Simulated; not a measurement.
# Amorphous Al2O3: valence band and core levels, part 2 of 7

How wide do site differences make the core lines of amorphous Al2O3?

DFT, PBEsol, plane-wave PAW, scalar-relativistic; PAW set soft_1.

So far: The starting structure; Relaxing the atoms.

## Step 3: Dynamics at 3500 K

A short run with the thermostat set to 3500 K, starting from rest and too brief to equilibrate, lets the random network rearrange; the cutoff and mesh are cut down, since only a plausible structure is wanted. It starts from the last accepted geometry of the run before, which hadn't met its force target.

input.yaml reads:

```yaml
crystal:
  lattice:
    - [7.2578599433, 0.0, 0.0]
    - [0.0, 7.2578599433, 0.0]
    - [0.0, 0.0, 7.2578599433]
  atoms:
    - { symbol: Al, position: [0.60216759, 0.34548586, 0.43541375] }
    - { symbol: Al, position: [0.35324559, 0.99420808, 0.58698212] }
    - { symbol: Al, position: [-0.03610555, 0.86938658, 0.83340861] }
    - { symbol: Al, position: [0.76953483, 0.02795163, 0.1656633] }
    - { symbol: Al, position: [0.92842243, 0.50716024, 0.69369374] }
    - { symbol: Al, position: [0.83358125, 0.41658327, 0.14409647] }
    - { symbol: Al, position: [0.12564089, 0.20047397, 0.93790788] }
    - { symbol: Al, position: [0.3426561, 0.95202099, 0.18720325] }
    - { symbol: Al, position: [0.32367764, 0.50449003, 0.17175958] }
    - { symbol: Al, position: [0.29323244, 0.50731304, 0.64665053] }
    - { symbol: Al, position: [0.60423886, 0.70014054, 0.81567308] }
    - { symbol: Al, position: [0.01966186, 0.85595865, 0.45702301] }
    - { symbol: Al, position: [0.66087966, 0.75919555, 0.42552419] }
    - { symbol: Al, position: [0.5544899, 0.15476711, 0.87730558] }
    - { symbol: O, position: [0.85158698, 0.64034, 0.88837234] }
    - { symbol: O, position: [0.20642696, -0.00073383, 0.39226701] }
    - { symbol: O, position: [0.86095007, 0.80802441, 0.28257792] }
    - { symbol: O, position: [-0.01736476, 1.01837691, 0.02700989] }
    - { symbol: O, position: [0.1740987, -0.01566605, 0.7548524] }
    - { symbol: O, position: [0.10615002, 0.35074513, 0.74039525] }
    - { symbol: O, position: [0.42914854, 0.52442194, 0.85775918] }
    - { symbol: O, position: [0.47341972, 0.7744794, 0.60301494] }
    - { symbol: O, position: [0.83311858, 0.88607979, 0.62007011] }
    - { symbol: O, position: [0.62020183, 0.53082424, 0.23615832] }
    - { symbol: O, position: [0.79124357, 0.22726851, 0.31974852] }
    - { symbol: O, position: [0.08985527, 0.39397826, 0.10928442] }
    - { symbol: O, position: [0.55666354, 0.96302602, 0.30405822] }
    - { symbol: O, position: [0.50851684, 0.18024983, 0.63917436] }
    - { symbol: O, position: [0.09805563, 0.65262268, 0.58454931] }
    - { symbol: O, position: [0.35925397, 0.42044446, 0.41971573] }
    - { symbol: O, position: [0.73869006, 0.26086588, -0.01885129] }
    - { symbol: O, position: [0.27059368, 0.73153961, 0.15087312] }
    - { symbol: O, position: [0.35441246, 0.15432827, 0.03147043] }
    - { symbol: O, position: [0.62510754, 0.920143, -0.06003119] }
    - { symbol: O, position: [0.71432778, 0.52361991, 0.57874732] }
kpoints:
  mp_grid: { grid: [1, 1, 1] }
scf:
  occupations: { method: fermi_dirac, width: 0.1 }
  n_extra_bands: 23
hamiltonian:
  xc: pbesol
  pseudopotentials: { kind: paw, paw: { folder: soft_1 }, xc_functional: pbe }
output:
  forces: true
basis:
  ecutwfc: 320
md:
  timestep: 1.5
  n_steps: 495
  ensemble: nvt_langevin
  temperature: 3500
  seed: 1
```

Command:

```sh
> dft run input.yaml --threads 8 --pin off --max-ram 23552MiB --backend cpu --events-out ev --progress --plain --runs-dir out
```

Numbers of over 12 decimals in the logs are rounded to 6 here.

Output:

```text
Warning: md: disabling space-group detection — thermal motion breaks the input geometry's symmetry, so no spatial operation reduces the k-mesh or symmetrises the density; time reversal is kept, so that k and −k are solved as one point where they differ and the mesh holds both, and exact exchange and, on two spinor components, a DFT+U term hold to it where the run has them: on two components no moment then forms, and  [...]
[...]
Crystal: 35 atoms, lattice volume = 382.319 Å³
Basis set: ecut = 320 eV, 4945 PW (Γ), exchange–correlation on 90×90×90 points (8 copies of the dense FFT grid, shifted against one another)
Bands: 107, of which v1, the nominal top of the filled ones, is band 84 counted from 1 (83 counted from 0)
Symmetry: 1 space group operations
k-points: 1
[...]
SCF iter   1: F=—  HF=-19176.442355 eV  |F-HF|=—  |Δ(HF+E_count)|=         —  Δρ=1.10e-1  dr2=5.10e1  ethr=3.10e-3  ⟨swp⟩=6.0  Hψ=442  notcnv=0  defer=1
[...]
SCF iter  12: F=-19161.592448 eV  HF=-19161.592448 eV  |F-HF|=1.14e-9  |Δ(HF+E_count)|=   5.92e-8  Δρ=1.48e-6  dr2=8.76e-9  ethr=2.08e-11  ⟨swp⟩=4.0  Hψ=356  notcnv=0
SCF 1 converged in 12 iterations: F = -19161.592448 eV  dr2 = 8.76e-9
[...]
md step     0: t =     0.00 fs  T =     0.0 K  F+E_penalty+E_count = -19161.59244777 eV  E_kin = 0.000000 eV  (12 SCF iters)
[...]
SCF iter   7: F=-19161.588579 eV  HF=-19161.588579 eV  |F-HF|=6.00e-10  |Δ(HF+E_count)|=   1.25e-8  Δρ=1.36e-6  dr2=6.90e-9  ethr=2.08e-11  ⟨swp⟩=4.0  Hψ=335  notcnv=0
SCF 2 converged in 7 iterations: F = -19161.588579 eV  dr2 = 6.90e-9
[...]
md step     1: t =     1.50 fs  T =   101.6 K  F+E_penalty+E_count = -19161.58857918 eV  E_kin = 0.459442 eV  (7 SCF iters)
[...]
SCF iter   8: F=-19161.564449 eV  HF=-19161.564449 eV  |F-HF|=4.55e-10  |Δ(HF+E_count)|=  4.04e-10  Δρ=1.41e-6  dr2=7.01e-9  ethr=2.08e-11  ⟨swp⟩=4.0  Hψ=335  notcnv=0
SCF 3 converged in 8 iterations: F = -19161.564449 eV  dr2 = 7.01e-9
md step     2: t =     3.00 fs  T =   215.5 K  F+E_penalty+E_count = -19161.56444868 eV  E_kin = 0.975095 eV  (8 SCF iters)
[... from here on, the SCF cycles and remarks between the steps are left out ...]
md step     3: t =     4.50 fs  T =   324.4 K  F+E_penalty+E_count = -19161.50868939 eV  E_kin = 1.467631 eV  (8 SCF iters)
md step     4: t =     6.00 fs  T =   392.6 K  F+E_penalty+E_count = -19161.42376090 eV  E_kin = 1.776106 eV  (8 SCF iters)
md step     5: t =     7.50 fs  T =   387.7 K  F+E_penalty+E_count = -19161.32492428 eV  E_kin = 1.753886 eV  (7 SCF iters)
md step     6: t =     9.00 fs  T =   528.9 K  F+E_penalty+E_count = -19161.21732893 eV  E_kin = 2.392905 eV  (7 SCF iters)
md step     7: t =    10.50 fs  T =   571.2 K  F+E_penalty+E_count = -19161.07232626 eV  E_kin = 2.584346 eV  (7 SCF iters)
md step     8: t =    12.00 fs  T =   603.6 K  F+E_penalty+E_count = -19160.88615313 eV  E_kin = 2.730875 eV  (7 SCF iters)
md step     9: t =    13.50 fs  T =   629.9 K  F+E_penalty+E_count = -19160.67494517 eV  E_kin = 2.849759 eV  (7 SCF iters)
md step    10: t =    15.00 fs  T =   546.6 K  F+E_penalty+E_count = -19160.45618514 eV  E_kin = 2.472707 eV  (8 SCF iters)
md step    11: t =    16.50 fs  T =   566.3 K  F+E_penalty+E_count = -19160.24710230 eV  E_kin = 2.562003 eV  (7 SCF iters)
md step    12: t =    18.00 fs  T =   637.7 K  F+E_penalty+E_count = -19160.04602562 eV  E_kin = 2.885048 eV  (7 SCF iters)
md step    13: t =    19.50 fs  T =   676.8 K  F+E_penalty+E_count = -19159.83689495 eV  E_kin = 3.061735 eV  (7 SCF iters)
md step    14: t =    21.00 fs  T =   648.1 K  F+E_penalty+E_count = -19159.62625507 eV  E_kin = 2.932191 eV  (7 SCF iters)
md step    15: t =    22.50 fs  T =   660.3 K  F+E_penalty+E_count = -19159.46448018 eV  E_kin = 2.987425 eV  (7 SCF iters)
md step    16: t =    24.00 fs  T =   718.2 K  F+E_penalty+E_count = -19159.36568269 eV  E_kin = 3.249067 eV  (7 SCF iters)
md step    17: t =    25.50 fs  T =   744.6 K  F+E_penalty+E_count = -19159.26848718 eV  E_kin = 3.368771 eV  (7 SCF iters)
md step    18: t =    27.00 fs  T =   836.6 K  F+E_penalty+E_count = -19159.11863044 eV  E_kin = 3.785066 eV  (7 SCF iters)
md step    19: t =    28.50 fs  T =   892.0 K  F+E_penalty+E_count = -19158.88913503 eV  E_kin = 4.035595 eV  (7 SCF iters)
md step    20: t =    30.00 fs  T =   889.3 K  F+E_penalty+E_count = -19158.59752874 eV  E_kin = 4.023313 eV  (9 SCF iters)
md step    21: t =    31.50 fs  T =   870.7 K  F+E_penalty+E_count = -19158.26194140 eV  E_kin = 3.939262 eV  (7 SCF iters)
md step    22: t =    33.00 fs  T =   847.2 K  F+E_penalty+E_count = -19157.89423262 eV  E_kin = 3.832805 eV  (7 SCF iters)
md step    23: t =    34.50 fs  T =   918.9 K  F+E_penalty+E_count = -19157.56345858 eV  E_kin = 4.157190 eV  (7 SCF iters)
md step    24: t =    36.00 fs  T =   959.9 K  F+E_penalty+E_count = -19157.31459128 eV  E_kin = 4.342785 eV  (7 SCF iters)
md step    25: t =    37.50 fs  T =  1024.5 K  F+E_penalty+E_count = -19157.17104103 eV  E_kin = 4.635031 eV  (7 SCF iters)
md step    26: t =    39.00 fs  T =  1077.9 K  F+E_penalty+E_count = -19157.07195412 eV  E_kin = 4.876538 eV  (7 SCF iters)
md step    27: t =    40.50 fs  T =  1050.3 K  F+E_penalty+E_count = -19156.99779248 eV  E_kin = 4.751674 eV  (7 SCF iters)
md step    28: t =    42.00 fs  T =  1100.8 K  F+E_penalty+E_count = -19156.99902663 eV  E_kin = 4.980268 eV  (7 SCF iters)
md step    29: t =    43.50 fs  T =  1192.9 K  F+E_penalty+E_count = -19157.04705207 eV  E_kin = 5.396708 eV  (7 SCF iters)
md step    30: t =    45.00 fs  T =  1321.3 K  F+E_penalty+E_count = -19157.01687228 eV  E_kin = 5.977527 eV  (9 SCF iters)
md step    31: t =    46.50 fs  T =  1285.8 K  F+E_penalty+E_count = -19156.88307642 eV  E_kin = 5.817284 eV  (7 SCF iters)
md step    32: t =    48.00 fs  T =  1398.6 K  F+E_penalty+E_count = -19156.69907880 eV  E_kin = 6.327617 eV  (7 SCF iters)
md step    33: t =    49.50 fs  T =  1389.1 K  F+E_penalty+E_count = -19156.47395564 eV  E_kin = 6.284315 eV  (7 SCF iters)
md step    34: t =    51.00 fs  T =  1466.0 K  F+E_penalty+E_count = -19156.21697006 eV  E_kin = 6.632426 eV  (7 SCF iters)
md step    35: t =    52.50 fs  T =  1423.3 K  F+E_penalty+E_count = -19155.96968021 eV  E_kin = 6.439209 eV  (7 SCF iters)
md step    36: t =    54.00 fs  T =  1401.3 K  F+E_penalty+E_count = -19155.78378230 eV  E_kin = 6.339642 eV  (7 SCF iters)
md step    37: t =    55.50 fs  T =  1493.5 K  F+E_penalty+E_count = -19155.68231186 eV  E_kin = 6.756871 eV  (7 SCF iters)
md step    38: t =    57.00 fs  T =  1389.8 K  F+E_penalty+E_count = -19155.66777108 eV  E_kin = 6.287562 eV  (8 SCF iters)
md step    39: t =    58.50 fs  T =  1395.3 K  F+E_penalty+E_count = -19155.70499340 eV  E_kin = 6.312388 eV  (7 SCF iters)
[...]
md step    59: t =    88.50 fs  T =  2053.0 K  F+E_penalty+E_count = -19153.00626555 eV  E_kin = 9.287914 eV  (8 SCF iters)
md step    60: t =    90.00 fs  T =  1954.0 K  F+E_penalty+E_count = -19152.80741420 eV  E_kin = 8.840221 eV  (9 SCF iters)
md step    61: t =    91.50 fs  T =  2087.5 K  F+E_penalty+E_count = -19152.53773506 eV  E_kin = 9.443920 eV  (7 SCF iters)
md step    62: t =    93.00 fs  T =  2264.7 K  F+E_penalty+E_count = -19152.23406081 eV  E_kin = 10.245909 eV  (8 SCF iters)
md step    63: t =    94.50 fs  T =  2438.4 K  F+E_penalty+E_count = -19151.92851086 eV  E_kin = 11.031766 eV  (7 SCF iters)
md step    64: t =    96.00 fs  T =  2384.4 K  F+E_penalty+E_count = -19151.62674105 eV  E_kin = 10.787180 eV  (8 SCF iters)
md step    65: t =    97.50 fs  T =  2453.5 K  F+E_penalty+E_count = -19151.30337459 eV  E_kin = 11.099924 eV  (8 SCF iters)
md step    66: t =    99.00 fs  T =  2407.8 K  F+E_penalty+E_count = -19150.98631592 eV  E_kin = 10.893094 eV  (8 SCF iters)
md step    67: t =   100.50 fs  T =  2261.5 K  F+E_penalty+E_count = -19150.68718187 eV  E_kin = 10.231465 eV  (7 SCF iters)
md step    68: t =   102.00 fs  T =  2200.8 K  F+E_penalty+E_count = -19150.30050275 eV  E_kin = 9.956674 eV  (7 SCF iters)
md step    69: t =   103.50 fs  T =  2355.5 K  F+E_penalty+E_count = -19149.82776829 eV  E_kin = 10.656485 eV  (8 SCF iters)
[...]
SCF iter   9: F=-19149.345553 eV  HF=-19149.345553 eV  |F-HF|=1.32e-8  |Δ(HF+E_count)|=   3.41e-8  Δρ=1.93e-6  dr2=1.73e-8  ethr=2.08e-11  ⟨swp⟩=4.0  Hψ=337  notcnv=0
SCF 71 converged in 9 iterations: F = -19149.345553 eV  dr2 = 1.73e-8
md step    70: t =   105.00 fs  T =  2302.1 K  F+E_penalty+E_count = -19149.34555297 eV  E_kin = 10.415084 eV  (9 SCF iters)
SCF iter   1: F=—  HF=-19148.968678 eV  |F-HF|=—  |Δ(HF+E_count)|=         —  Δρ=9.82e-4  dr2=2.74e-3  ethr=1.32e-5  ⟨swp⟩=5.0  Hψ=296  notcnv=0  defer=16
[...]
SCF iter   8: F=-19148.967624 eV  HF=-19148.967624 eV  |F-HF|=9.30e-9  |Δ(HF+E_count)|=   5.23e-9  Δρ=2.17e-6  dr
```

Run time: 5.3 min. Hardware: 8 threads of Arm Neoverse V1, shared host; peak memory 0.4 GiB.

Rows from the run:

```
time (fs)  T (K)  potential (meV/atom)
      0.0      0                   0.0
     49.5   1389                 146.2
     99.0   2408                 303.0
    148.5   3376                 258.6
    198.0   2724                 443.5
    247.5   3540                 276.2
    297.0   3012                 381.0
    346.5   3585                 435.6
    396.0   3341                 354.4
    445.5   3220                 429.3
    495.0   3673                 426.3
    544.5   3068                 503.2
    594.0   3530                 389.2
    643.5   4181                 474.0
    693.0   3530                 630.0
    742.5   4448                 610.9
```

Mean square displacement at the end: Al 0.99 Å², O 1.6 Å².

Positions (Å) and forces (eV/Å) at 742.5 fs:

```xyz
35
Lattice="7.258 0.000 0.000 0.000 7.258 0.000 0.000 0.000 7.258" Properties=species:S:1:pos:R:3:forces:R:3 pbc="T T T"
Al    2.871    3.639    4.395   -1.412   -0.655   -3.959
Al    2.221    7.987    5.484    2.468   -0.341   -1.181
Al   -0.882    6.250    7.485    2.411    1.072    0.874
Al    4.485    0.698    1.613   -0.198    1.264   -3.249
Al    6.578    4.519    4.751   -0.175    0.481    4.553
Al    4.858    3.738    2.115    5.817   -1.610   -0.914
Al    0.261    2.130    7.504    0.254    0.877    1.174
Al    1.831    7.380    1.164   -2.209    0.105   -1.213
Al    1.456    4.663    1.361   -5.195   -3.331    6.221
Al    0.602    2.442    3.584   -1.037   -1.224    0.798
Al    3.590    5.663    6.363    2.114   -0.452   -1.243
Al   -0.508    7.074    3.210    3.926    0.598   -1.126
Al    3.695    6.142    3.078    0.223    7.302    1.675
Al    3.603    2.400    6.705   -0.059    0.014   -0.423
O     5.801    5.138    6.376   -2.365    0.427   -2.821
O     0.755    0.761    4.721   -4.815    0.901   -4.952
O     5.070    6.257    1.321   -2.706   -3.578    3.267
O    -1.142    8.147    1.089    0.426    2.274    0.860
O     0.540    0.078    7.249    1.693   -0.325   -2.385
O     0.624    3.820    5.846   -1.540    0.167   -3.255
O     2.377    5.302    7.556    4.217    2.358   -2.605
O     3.141    6.317    4.702   -2.713    0.750    3.937
O     5.389    6.521    4.038    1.129   -0.342   -1.027
O     3.947    4.615    3.095   -1.838   -5.345    1.191
O     6.053    3.228    3.737    0.261   -0.589   -2.319
O    -0.109    4.048    1.051   -2.118   -1.016   -0.292
O     2.917    7.728    2.363    4.081   -2.210    2.852
O     3.289    1.978    4.454   -0.293   -3.132    1.527
O     1.646    3.762    3.321   -1.650    2.691   -2.694
O     0.914    1.943    1.950    0.360   -2.587   -1.121
O     4.235    2.470    1.155   -0.624    1.472   -1.027
O     0.916    6.154    2.251   -1.413    1.052    1.088
O     1.901    2.149   -0.658   -0.456   -1.459    2.123
O     3.534    7.564   -0.063   -0.794    0.444   -2.435
O     3.676    3.850    5.691    4.230    3.951    8.100
```

The pair distribution g(r) has structure finer than the step of the table below, so its rows give means over 0.2 Å, whole bins alone (the curve runs from 0.0318 to 5.05 Å). Peaks (Å: height): O–O 2.57: 2.87, 2.89: 1.76, 3.33: 1.66, 4.48: 1.10, 4.79: 1.32; O–Al 1.81: 5.10, 2.06: 2.06, 3.78: 1.51; Al–Al 2.70: 2.01, 3.02: 2.69, 3.21: 2.32, 3.33: 1.98, 3.97: 1.40, 4.35: 1.19, 4.99: 1.23.

From the last frames. Pair distribution g(r) against r; means over each step:

```
r (Å)     O–O    O–Al  Al–Al
  1.2       0       0      0
  1.4       0  0.0517      0
  1.6       0    2.08      0
  1.8       0    3.91      0
  2.0  0.0324    1.71      0
  2.2   0.489    1.23      0
  2.4    1.43   0.484  0.198
  2.6    2.23   0.424  0.871
  2.8    1.38   0.576   1.64
  3.0    1.48   0.540   1.94
  3.2    1.18   0.717   2.01
  3.4    1.17   0.825   1.42
  3.6   0.779   0.930  0.930
  3.8   0.701    1.43  0.840
  4.0   0.618    1.37  0.865
  4.2   0.684    1.00  0.485
  4.4   0.962    1.09  0.725
  4.6   0.824    1.16  0.723
  4.8    1.08   0.918  0.987
```

Beyond half the shortest lattice vector, 3.6 Å, g(r) counts periodic images.

Numbers from this step:

```
free energy             : -19140.2112 eV
energy at zero smearing : -19140.1753 eV
smearing term TS        : 0.07168 eV
Fermi energy            : 6.737 eV
gap by band count       : 0.6188 eV
symmetry operations     : 1
```

(Continued in part 3 of 7.)

[Logs are printed without paths, hosts, clocks, repeated set-up lines and the standing remarks that a program may print on its own settings, such as how far it seeks lower states.]

[Hosts, paths, dates, database ids (printed as entryN), source tags and the programs' standing remarks are cut or masked in the printed files.]

[Maps of the electrostatic potential energy from the program leave out the sawtooth potential of an applied field or a dipole correction, so their vacuum need not be flat; work functions include it.]
